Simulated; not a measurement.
# How many bands does the GW gap of AlAs (honeycomb monolayer) need?, part 2 of 2

Wanted: a G0W0 gap for AlAs (honeycomb monolayer) that is converged in bands and cutoff, or an estimate of the limit.

G0W0 on PBE, plane waves, PAW; PAW set soft_1. Known limits of the many-body steps: not at the basis limit; coarse mesh for a sheet; no spin-orbit coupling.

So far. Step 4 (666 empty bands, screening to 90 eV): Against the run with 6×6×1 mesh, 309 empty bands, screening to 54 eV, PAW set soft_1 files, the gap moves by +0.04 eV.

### Step 5. 1223 empty bands, screening to 135 eV

The input, input.yaml:

```yaml
crystal:
  lattice:
    - [4.0571401681, 0.0, 0.0]
    - [-2.0285700841, 3.5135864523, 0.0]
    - [0.0, 0.0, 24.1]
  atoms:
    - { symbol: Al, position: [0.3333333333, 0.6666666667, 0.4909460612] }
    - { symbol: As, position: [0.6666666667, 0.3333333333, 0.5090539388] }
  periodic: [true, true, false]
kpoints:
  mp_grid: { grid: [6, 6, 1] }
hamiltonian:
  xc: pbe
  pseudopotentials: { kind: paw, paw: { folder: soft_1 } }
scf:
  occupations: { method: fixed }
gw:
  n_empty_bands: 1223
  ecut_chi: 135.0
  qp_bands: [v2, c2]
  qp_kpoints: band_edges
  screening: { model: contour_deformation }
```

Run with:

```console
> dft run input.yaml --threads 8 --pin off --max-ram 17510MiB --backend cpu --events-out ev --progress --plain --runs-dir out
```

Numbers of over 12 decimals in the logs are rounded to 6 here.

What it wrote:

```text
[...]
Crystal: 2 atoms, lattice volume = 343.548 Å³
Basis set: ecut = 420 eV, 6681 PW (Γ)
Bands: 13, of which v1, the nominal top of the filled ones, is band 9 counted from 1 (8 counted from 0)
Symmetry: 6 space group operations
[...]
k-points: 7 of 36 (time reversal used)
[...]
1    11     -1.3187    -4.3036    -3.0540    -7.7194  0.7459    -0.9510    -0.9569  root
[...]
6     8     -8.3967   -14.9149     2.2833   -11.7290  0.6501    -9.3481    -9.2993  root
     6     9     -5.1917   -13.8442     1.0055   -11.8987  0.7085    -6.1701    -6.1318  root
     6    10     -3.0314    -5.2330    -3.2693    -8.8691  0.7194    -2.6595    -2.6645  root
     6    11     -0.1576    -3.2157    -3.3726    -6.8727  0.7336     0.1237     0.1268  root
[key lines of the parts left out:]
SCF converged after 8 iterations
Free energy (F): -5393.609371 eV
Fermi energy:    -5.191696 eV
```

Run time: 23 min. Hardware: 8 threads of Arm Neoverse V1, shared host; peak memory 14 GiB.

Numbers from this step:

```yaml
bands_summed: 1232
plane_waves_in_the_screening_matrix: 1197
g0w0_gap_on_the_mesh: 3.180 eV
k_of_the_valence_top: 0.3333, 0.3333, 0
k_of_the_conduction_bottom: 0, 0, 0
starting_gap_on_the_mesh: 1.698 eV
least_direct_g0w0_gap_on_the_computed_points: 3.467 eV
```

Against the run with 6×6×1 mesh, 666 empty bands, screening to 90 eV, PAW set soft_1 files, the gap moves by +0.002 eV.

### Step 6. Changing the k mesh: 3×3×1 mesh, 309 empty bands, screening to 54 eV, PAW set soft_1 files

A second mesh at equal bands and cutoff isolates the sampling error. Bands and cutoff differ from the step before, so it is read against an earlier run that matches them.

Edit input.yaml of step 5 so:

```diff
@@ -10,3 +10,3 @@
 kpoints:
-  mp_grid: { grid: [6, 6, 1] }
+  mp_grid: { grid: [3, 3, 1] }
 hamiltonian:
@@ -17,4 +17,4 @@
 gw:
-  n_empty_bands: 1223
-  ecut_chi: 135.0
+  n_empty_bands: 309
+  ecut_chi: 54.0
   qp_bands: [v2, c2]
```

What it wrote:

```text
[...]
Crystal: 2 atoms, lattice volume = 343.548 Å³
Basis set: ecut = 420 eV, 6681 PW (Γ)
Bands: 13, of which v1, the nominal top of the filled ones, is band 9 counted from 1 (8 counted from 0)
Symmetry: 6 space group operations
[...]
k-points: 3 of 9 (time reversal used)
[...]
1    10     -2.7057    -6.3943    -3.6776   -10.5485  0.7087    -2.2193    -2.2291  root
     1    11     -1.9462    -5.3193    -3.5094    -9.1709  0.7061    -1.5987    -1.6041  root
     2     8     -8.3456   -14.8173     2.5874   -11.7057  0.6550    -8.8962    -8.8697  root
     2     9     -5.1413   -13.9351     1.5560   -11.8749  0.6981    -5.6561    -5.6455  root
     2    10     -3.0149    -5.0878    -3.4369    -8.8440  0.7067    -2.6916    -2.6957  root
     2    11     -0.1391    -3.1958    -3.4403    -6.8375  0.7172     0.0637     0.0623  root
[key lines of the parts left out:]
SCF converged after 9 iterations
Free energy (F): -5393.394401 eV
Fermi energy:    -5.141269 eV
```

Elapsed: 18 s, on 8 threads; peak memory 2 GiB; 2 min of CPU time.

Numbers from this step:

```yaml
bands_summed: 318
plane_waves_in_the_screening_matrix: 335
g0w0_gap_on_the_mesh: 2.815 eV
k_of_the_valence_top: 0.3333, 0.3333, 0
k_of_the_conduction_bottom: 0, 0, 0
starting_gap_on_the_mesh: 1.684 eV
least_direct_g0w0_gap_on_the_computed_points: 2.950 eV
```

Against the run with 6×6×1 mesh, 309 empty bands, screening to 54 eV, PAW set soft_1 files, the gap moves by −0.33 eV.

### Step 7. Convergence and cost

Times are wall times on 8 threads of Arm Neoverse V1, shared host, good to a factor of about two.

```tsv
mesh	files	frequency	bands summed	cutoff (eV)	start (eV)	G0W0 (eV)	time	host memory (GiB)
6×6×1	PAW set soft_1	contour deformation	118	27	1.698	3.071	11 s	1.5
6×6×1	PAW set soft_1	contour deformation	318	54	1.698	3.143	55 s	4.3
6×6×1	PAW set soft_1	contour deformation	675	90	1.698	3.178	4.6 min	12
6×6×1	PAW set soft_1	contour deformation	1232	135	1.698	3.180	23 min	14
3×3×1	PAW set soft_1	contour deformation	318	54	1.684	2.815	18 s	2.0
```

How the two edges are built up, in eV (the quasiparticle level is the starting level plus Σx plus Σc less Vxc):

```tsv
run	edge	start	Σx	Σc	Vxc	Z	QP
118 bands	valence top	-5.19	-13.84	1.54	-11.90	0.72	-5.60
118 bands	conduction bottom	-3.49	-8.01	-2.87	-11.84	0.75	-2.53
318 bands	valence top	-5.19	-13.84	1.27	-11.90	0.71	-5.86
318 bands	conduction bottom	-3.49	-8.01	-3.06	-11.84	0.74	-2.72
675 bands	valence top	-5.19	-13.84	1.10	-11.90	0.71	-6.04
675 bands	conduction bottom	-3.49	-8.01	-3.20	-11.84	0.74	-2.86
1232 bands	valence top	-5.19	-13.84	1.01	-11.90	0.71	-6.13
1232 bands	conduction bottom	-3.49	-8.01	-3.29	-11.84	0.74	-2.95
```

### Step 8. Summary of results

```json
{"118 bands, 27 eV": "3.071 eV", "318 bands, 54 eV": "3.143 eV", "675 bands, 90 eV": "3.178 eV", "1232 bands, 135 eV": "3.180 eV", "estimated limit in bands and cutoff": "3.18 eV", "mesh and start": "6×6×1, PBE"}
```

**Reading.** A line in one over the bands through the two highest rungs gives 3.18 eV, +0.002 eV from the top rung; the pair below gives 3.21 eV, so the series converges faster than that law. The rungs stand 0.11 eV (118 bands), 0.04 eV (318 bands), 0.00 eV (675 bands) and 0.00 eV (1232 bands) from it. From 118 to 1232 bands the gap moves by +0.11 eV while the time grows 125-fold. Σc changes by −0.53 eV at the valence top and −0.42 eV at the conduction bottom, so the levels themselves move more than the gap between them. On the 3×3×1 mesh in place of 6×6×1 the gap differs by −0.33 eV, of which −0.01 eV is already in the start. The cheapest rung within 0.1 eV of this estimate is that with 318 bands (55 s). The mesh in the plane is coarse for a sheet; gap and any exciton binding can still move on denser ones. The many-body steps are scalar-relativistic: spin-orbit coupling is not in them.

[Paths, hosts, dates, memory and timing lines, banners, echoed tables and standing remarks are left out of the program output.]

[Logs are printed without paths, hosts, clocks, repeated set-up lines and the standing remarks that a program may print on its own settings, such as how far it seeks lower states.]

[Runs of the session that timed out or met a known fault of the program may be left out.]

[Cells called generated may have been cut or substituted from an entry of the Crystallography Open Database or the Materials Project.]

[Hosts, paths, dates, database ids (printed as entryN), source tags and the programs' standing remarks are cut or masked in the printed files.]
